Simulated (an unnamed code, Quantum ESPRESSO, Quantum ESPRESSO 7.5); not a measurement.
## Ballistic transmission: O₂ in line between two W chains

How well does the junction conduct in the ballistic limit? It is: O₂ in line between two W chains.

Main program and level: Quantum ESPRESSO 7.5; plane-wave DFT, PBE, JTH PAW pseudopotentials (cross-check by the unnamed code with PAW datasets).

## (1) The structure

The cell holds 16 atoms: 14 W and 2 O. Cell: a = 7.500 Å, b = 7.500 Å, c = 33.826 Å, α = 90.0°, β = 90.0°, γ = 90.0°. Regions: left lead, 7 atoms (7 W); channel, 2 atoms (2 O); right lead, 7 atoms (7 W). Vacuum lies along a and b. The structure is stacked along c, and the current runs across the ab planes.

## (2) Ground state

One periodic cell holds a stretch of lead, the junction and more lead; the atoms stay as built.

Input file scf.in:

```
&control
  prefix = 'scf'
  outdir = './out'
  pseudo_dir = './pseudo'
  calculation = 'scf'
  tprnfor = .true.
/
&system
  ibrav = 0
  nat = 16
  ntyp = 2
  ecutwfc = 45
  ecutrho = 360
  occupations = 'smearing'
  smearing = 'mv'
  degauss = 0.01
/
&electrons
  conv_thr = 1e-07
  mixing_beta = 0.25
  electron_maxstep = 120
  mixing_mode = 'local-TF'
/
ATOMIC_SPECIES
  W   183.8400  W.GGA_PBE-JTH.UPF
  O   15.9990  O.GGA_PBE-JTH.UPF
CELL_PARAMETERS angstrom
  7.50000000000000 0.00000000000000 0.00000000000000
  0.00000000000000 7.50000000000000 0.00000000000000
  0.00000000000000 0.00000000000000 33.82560000000000
ATOMIC_POSITIONS crystal
  W   0.500000000000 0.500000000000 0.000000000000
  W   0.500000000000 0.500000000000 0.066517667092
  W   0.500000000000 0.500000000000 0.133035334185
  W   0.500000000000 0.500000000000 0.199553001277
  W   0.500000000000 0.500000000000 0.266070668370
  W   0.500000000000 0.500000000000 0.332588335462
  W   0.500000000000 0.500000000000 0.399106002554
  O   0.500000000000 0.500000000000 0.447524951516
  O   0.500000000000 0.500000000000 0.485957381392
  W   0.500000000000 0.500000000000 0.534376330353
  W   0.500000000000 0.500000000000 0.600893997446
  W   0.500000000000 0.500000000000 0.667411664538
  W   0.500000000000 0.500000000000 0.733929331630
  W   0.500000000000 0.500000000000 0.800446998723
  W   0.500000000000 0.500000000000 0.866964665815
  W   0.500000000000 0.500000000000 0.933482332908
K_POINTS automatic
  1 1 3 0 0 0
```

On the command line:

```
OMP_NUM_THREADS=1 mpirun -n 4 pw.x -nk 1 -in scf.in > scf.out
```

The log of the run:

```text
Program PWSCF v.7.5 starts
[citation notice left out]

     Parallel version (MPI & OpenMP), running on       4 processor cores
     Number of MPI processes:                 4
     Threads/MPI process:                     1

     MPI processes distributed on     1 nodes
[...]
Current dimensions of program PWSCF are:
     Max number of different atomic species (ntypx) = 10
     Max number of k-points (npk) =  40000
     Max angular momentum in pseudopotentials (lmaxx) =  4
     file W.GGA_PBE-JTH.UPF: wavefunction(s)  5S 6S 5P 6P 5D 0D renormalized
     file O.GGA_PBE-JTH.UPF: wavefunction(s)  0S 2P 0P renormalized
     Message from routine setup:
     using ibrav=0 with symmetry is DISCOURAGED, use correct ibrav instead

     R & G space division:  proc/nbgrp/npool/nimage =       4
     Subspace diagonalization in iterative solution of the eigenvalue problem:
     a serial algorithm will be used

     Parallelization info
     --------------------
     sticks:   dense  smooth     PW     G-vecs:    dense   smooth      PW
     Min        1438     719    181               370328   130865   16597
     Max        1439     720    182               370341   130878   16610
     Sum        5753    2877    725              1481331   523485   66413

     Using Slab Decomposition

     bravais-lattice index     =            0
     lattice parameter (alat)  =      14.1729  a.u.
     unit-cell volume          =   12839.9886 (a.u.)^3
     number of atoms/cell      =           16
     number of atomic types    =            2
     number of electrons       =       208.00
     number of Kohn-Sham states=          125
     kinetic-energy cutoff     =      45.0000  Ry
     charge density cutoff     =     360.0000  Ry
     scf convergence threshold =      1.0E-07
     mixing beta               =       0.2500
     number of iterations used =            8  local-TF  mixing
     Exchange-correlation= SLA PW PBX PBC
                           (   1   4   3   4   0   0   0)

     celldm(1)=  14.172946  celldm(2)=   0.000000  celldm(3)=   0.000000
     celldm(4)=   0.000000  celldm(5)=   0.000000  celldm(6)=   0.000000

     crystal axes: (cart. coord. in units of alat)
               a(1) = (   1.000000   0.000000   0.000000 )
               a(2) = (   0.000000   1.000000   0.000000 )
               a(3) = (   0.000000   0.000000   4.510080 )

     reciprocal axes: (cart. coord. in units 2 pi/alat)
               b(1) = (  1.000000  0.000000  0.000000 )
               b(2) = (  0.000000  1.000000  0.000000 )
               b(3) = (  0.000000  0.000000  0.221726 )

     PseudoPot. # 1 for W  read from file:
     ./pseudo/W.GGA_PBE-JTH.UPF
     Pseudo is Projector augmented-wave + core cor, Zval = 14.0
     Generated using ATOMPAW code
     Shape of augmentation charge: BESSEL
     Using radial grid of 1121 points,  6 beta functions with:
                l(1) =   0
                l(2) =   0
                l(3) =   1
                l(4) =   1
                l(5) =   2
                l(6) =   2
     Q(r) pseudized with 0 coefficients

     PseudoPot. # 2 for O  read from file:
     ./pseudo/O.GGA_PBE-JTH.UPF
     Pseudo is Projector augmented-wave + core cor, Zval =  6.0
     Generated using ATOMPAW code
     Shape of augmentation charge: SINC**2
     Using radial grid of  943 points,  4 beta functions with:
                l(1) =   0
                l(2) =   0
                l(3) =   1
                l(4) =   1
     Q(r) pseudized with 0 coefficients

     atomic species   valence    mass     pseudopotential
     W                14.00   183.84000     W ( 1.00)
     O                 6.00    15.99900     O ( 1.00)

      8 Sym. Ops. (no inversion) found

   Cartesian axes

     site n.     atom                  positions (alat units)
         1        W      tau(   1) = (   0.5000000   0.5000000   0.0000000  )
         2        W      tau(   2) = (   0.5000000   0.5000000   0.3000000  )
         3        W      tau(   3) = (   0.5000000   0.5000000   0.6000000  )
         4        W      tau(   4) = (   0.5000000   0.5000000   0.9000000  )
         5        W      tau(   5) = (   0.5000000   0.5000000   1.2000000  )
         6        W      tau(   6) = (   0.5000000   0.5000000   1.5000000  )
         7        W      tau(   7) = (   0.5000000   0.5000000   1.8000000  )
         8        O      tau(   8) = (   0.5000000   0.5000000   2.0183733  )
         9        O      tau(   9) = (   0.5000000   0.5000000   2.1917067  )
        10        W      tau(  10) = (   0.5000000   0.5000000   2.4100800  )
        11        W      tau(  11) = (   0.5000000   0.5000000   2.7100800  )
        12        W      tau(  12) = (   0.5000000   0.5000000   3.0100800  )
        13        W      tau(  13) = (   0.5000000   0.5000000   3.3100800  )
        14        W      tau(  14) = (   0.5000000   0.5000000   3.6100800  )
        15        W      tau(  15) = (   0.5000000   0.5000000   3.9100800  )
        16        W      tau(  16) = (   0.5000000   0.5000000   4.2100800  )

     number of k points=     2  Marzari-Vanderbilt smearing, width (Ry)=  0.0100
                       cart. coord. in units 2pi/alat
        k(    1) = (   0.0000000   0.0000000   0.0000000), wk =   0.6666667
        k(    2) = (   0.0000000   0.0000000   0.0739085), wk =   1.3333333

     Dense  grid:  1481331 G-vectors     FFT dimensions: (  90,  90, 400)

     Smooth grid:   523485 G-vectors     FFT dimensions: (  64,  64, 288)

     Estimated max dynamical RAM per process >       1.62 GB

     Estimated total dynamical RAM >       6.49 GB

     Check: negative core charge=   -0.000003

     Initial potential from superposition of free atoms

     starting charge     207.9922, renormalised to     208.0000

     negative rho (up, down):  1.502E-05 0.000E+00
     Starting wfcs are  268 randomized atomic wfcs
     Checking if some PAW data can be deallocated...

     total cpu time spent up to now is       10.6 secs

     per-process dynamical memory:   323.4 Mb

     Self-consistent Calculation

     iteration #  1     ecut=    45.00 Ry     beta= 0.25
     Davidson diagonalization with overlap
     ethr =  1.00E-02,  avg # of iterations =  2.0

     negative rho (up, down):  6.659E-08 0.000E+00

     total cpu time spent up to now is       25.0 secs

     total energy              =  -10721.03559615 Ry
     estimated scf accuracy    <       6.06208488 Ry

     iteration #  2     ecut=    45.00 Ry     beta= 0.25
[...]
total energy              =  -10720.90130622 Ry
[...]
total energy              =  -10720.65271528 Ry
     estimated scf accuracy    <       0.00653390 Ry

     iteration # 11     ecut=    45.00 Ry     beta= 0.25
[...]
total energy              =  -10720.65310568 Ry
     estimated scf accuracy    <       0.00084599 Ry

     iteration # 12     ecut=    45.00 Ry     beta= 0.25
[...]
total energy              =  -10720.65341496 Ry
     estimated scf accuracy    <       0.00053538 Ry

     iteration # 13     ecut=    45.00 Ry     beta= 0.25
[...]
total energy              =  -10720.65355534 Ry
     estimated scf accuracy    <       0.00014999 Ry

     iteration # 14     ecut=    45.00 Ry     beta= 0.25
[...]
total energy              =  -10720.65361853 Ry
     estimated scf accuracy    <       0.00008402 Ry

[...]
iteration # 17     ecut=    45.00 Ry     beta= 0.25
[...]
negative rho (up, down):  7.675E-07 0.000E+00

[...]
total energy              =  -10720.65366060 Ry
     estimated scf accuracy    <       0.00001079 Ry

     iteration # 18     ecut=    45.00 Ry     beta= 0.25
[...]
negative rho (up, down):  9.273E-07 0.000E+00

[...]
total energy              =  -10720.65366150 Ry
     estimated scf accuracy    <       0.00000526 Ry

     iteration # 19     ecut=    45.00 Ry     beta= 0.25
[...]
negative rho (up, down):  1.093E-06 0.000E+00

[...]
total energy              =  -10720.65366129 Ry
     estimated scf accuracy    <       0.00000504 Ry

     iteration # 20     ecut=    45.00 Ry     beta= 0.25
[...]
negative rho (up, down):  7.695E-07 0.000E+00

[...]
total energy              =  -10720.65366225 Ry
     estimated scf accuracy    <       0.00000342 Ry

     iteration # 21     ecut=    45.00 Ry     beta= 0.25
[...]
negative rho (up, down):  6.190E-07 0.000E+00

[...]
total energy              =  -10720.65366261 Ry
     estimated scf accuracy    <       0.00000106 Ry

     iteration # 22     ecut=    45.00 Ry     beta= 0.25
[...]
negative rho (up, down):  6.262E-07 0.000E+00

[...]
total energy              =  -10720.65366264 Ry
     estimated scf accuracy    <       0.00000066 Ry

     iteration # 23     ecut=    45.00 Ry     beta= 0.25
[...]
negative rho (up, down):  6.081E-07 0.000E+00

[...]
total energy              =  -10720.65366269 Ry
     estimated scf accuracy    <       0.00000017 Ry

     iteration # 24     ecut=    45.00 Ry     beta= 0.25
[...]
negative rho (up, down):  6.329E-07 0.000E+00

[...]
End of self-consistent calculation

          k = 0.0000 0.0000 0.0000 ( 65365 PWs)   bands (ev):

   -75.7503 -75.7502 -75.3982 -75.3824 -75.3502 -75.3042 -75.2228 -75.1411
   -75.0578 -74.9767 -74.9285 -74.8893 -74.8603 -74.8569 -41.6468 -41.6264
   -41.4540 -41.2361 -40.9470 -40.5842 -40.1454 -39.8555 -39.8555 -39.8551
   -39.8551 -39.6800 -39.6800 -39.6612 -39.6612 -39.6551 -39.6266 -39.6266
   -39.5792 -39.5792 -39.4969 -39.4969 -39.4068 -39.4068 -39.3150 -39.3150
   -39.2328 -39.2328 -39.1835 -39.1835 -39.1528 -39.1423 -39.1423 -39.1148
   -39.1148 -39.1078 -39.1078 -38.6607 -38.2352 -37.8574 -37.5662 -37.3775
   -27.8542 -19.6707 -13.4050 -10.4916 -10.4916  -6.6327  -6.6327  -6.5295
    -6.1223  -5.3165  -4.8336  -4.8336  -4.6128  -4.6128  -4.5778  -4.3497
    -4.3497  -3.8238  -3.8238  -3.6967  -3.6117  -3.5073  -3.4271  -3.4271
    -3.3681  -3.2369  -2.8844  -2.6866  -2.6438  -2.6438  -2.3663  -2.2914
    -2.2201  -2.2201  -2.2008  -2.1734  -2.1360  -2.1093  -2.0312  -2.0051
    -1.8803  -1.8561  -1.8212  -1.7025  -1.6790  -1.5877  -1.4971  -1.4765
    -1.3244  -1.3244  -1.2863  -1.2671  -1.0038  -0.9882  -0.9857  -0.9033
    -0.9033  -0.6990  -0.6845  -0.5502  -0.3917  -0.3812  -0.1452  -0.1452
    -0.1369  -0.1279  -0.0569  -0.0449   0.1011

          k = 0.0000 0.0000 0.0739 ( 65388 PWs)   bands (ev):

   -75.7503 -75.7502 -75.3982 -75.3824 -75.3502 -75.3042 -75.2228 -75.1411
   -75.0578 -74.9767 -74.9285 -74.8893 -74.8603 -74.8569 -41.6422 -41.6321
   -41.4514 -41.2392 -40.9438 -40.5871 -40.1428 -39.8555 -39.8555 -39.8551
   -39.8551 -39.6800 -39.6800 -39.6612 -39.6612 -39.6574 -39.6266 -39.6266
   -39.5792 -39.5792 -39.4969 -39.4969 -39.4068 -39.4068 -39.3150 -39.3150
   -39.2328 -39.2328 -39.1835 -39.1835 -39.1505 -39.1423 -39.1423 -39.1148
   -39.1148 -39.1078 -39.1078 -38.6630 -38.2333 -37.8588 -37.5656 -37.3778
   -27.8542 -19.6707 -13.4050 -10.4916 -10.4916  -6.6327  -6.6327  -6.5424
    -6.0756  -5.4166  -4.8261  -4.8261  -4.6416  -4.6416  -4.4328  -4.2943
    -4.2943  -3.9120  -3.9120  -3.6986  -3.6160  -3.5552  -3.4509  -3.3095
    -3.3095  -3.1774  -2.9075  -2.8185  -2.7982  -2.7982  -2.4100  -2.2006
    -2.1732  -2.1371  -2.1302  -2.1102  -2.0448  -2.0448  -2.0288  -2.0030
    -1.8845  -1.8597  -1.6959  -1.6733  -1.6568  -1.5108  -1.5055  -1.5033
    -1.5033  -1.4838  -1.2782  -1.2601  -1.0192  -1.0104  -0.9939  -0.7707
    -0.7439  -0.7439  -0.6931  -0.6794  -0.3976  -0.3863  -0.3296  -0.2577
    -0.2577  -0.1317  -0.1234   0.0098   0.0971

     the Fermi energy is    -1.4605 ev

!    total energy              =  -10720.65366271 Ry
     total all-electron energy =    -10720.653663 Ry
     estimated scf accuracy    <       0.00000005 Ry
     smearing contrib. (-TS)   =      -0.00281781 Ry
     internal energy E=F+TS    =  -10720.65084490 Ry

     The total energy is F=E-TS. E is the sum of the following terms:
     one-electron contribution =   -2738.05435675 Ry
     hartree contribution      =    1420.82211829 Ry
     xc contribution           =    -407.15058430 Ry
     ewald contribution        =    -257.35138622 Ry
     one-center paw contrib.   =   -8738.91663592 Ry

     convergence has been achieved in  24 iterations

     negative rho (up, down):  6.329E-07 0.000E+00

     Forces acting on atoms (cartesian axes, Ry/au):

     atom    1 type  1   force =     0.00000000    0.00000000    0.01319282
     atom    2 type  1   force =     0.00000000    0.00000000   -0.01687725
     atom    3 type  1   force =     0.00000000    0.00000000    0.01776990
     atom    4 type  1   force =     0.00000000    0.00000000   -0.01024095
     atom    5 type  1   force =     0.00000000    0.00000000   -0.01100007
     atom    6 type  1   force =     0.00000000    0.00000000    0.04354566
     atom    7 type  1   force =     0.00000000    0.00000000   -0.43451004
     atom    8 type  2   force =     0.00000000    0.00000000    0.17044139
     atom    9 type  2   force =     0.00000000    0.00000000   -0.17044937
     atom   10 type  1   force =     0.00000000    0.00000000    0.43465601
     atom   11 type  1   force =     0.00000000    0.00000000   -0.04357832
     atom   12 type  1   force =     0.00000000    0.00000000    0.01104659
     atom   13 type  1   force =     0.00000000    0.00000000    0.01028191
     atom   14 type  1   force =     0.00000000    0.00000000   -0.01778211
     atom   15 type  1   force =     0.00000000    0.00000000    0.01671487
     atom   16 type  1   force =     0.00000000    0.00000000   -0.01321105

     Total force =     0.664546     Total SCF correction =     0.000730

[...]
=------------------------------------------------------------------------------=
   JOB DONE.
=------------------------------------------------------------------------------=
```

Run time: 5.7 min. Hardware: 4 MPI ranks of Arm Neoverse V2, shared host; peak memory 6 GiB.

Read from the output:

- free energy: -145861.9238 eV
- Fermi energy: -1.460 eV

The program's own clock; routines nest. Time by routine:

```csv
routine,wall time (s),calls
PWSCF,339.5,1
electrons,324.1,1
c_bands,186.1,24
cegterg,182.2,48
h_psi,94.56,228
sum_band,62.79,24
fftw,57.91,32702
vloc_psi,54.23,228
newd,38.16,25
calbec,29.9,284
h_psi:calbec,19.84,228
add_vuspsi,19.21,228
s_psi,19.11,228
mix_rho,18.03,24
```

The run needed 24 iterations to bring the estimated error under 1e-07 Ry; the largest force on any atom, held or free, is 11.18 eV/Å.

[end of part 1 of 4]

[Logs are printed without paths, hosts, clocks, repeated set-up lines and the standing remarks that a program may print on its own settings, such as how far it seeks lower states.]

[Hosts, paths, dates, database ids (printed as entryN), source tags and the programs' standing remarks are cut or masked in the printed files.]

[Maps of the electrostatic potential energy from the unnamed code leave out the sawtooth potential of an applied field or a dipole correction, so their vacuum need not be flat; planar profiles and work functions include it.]
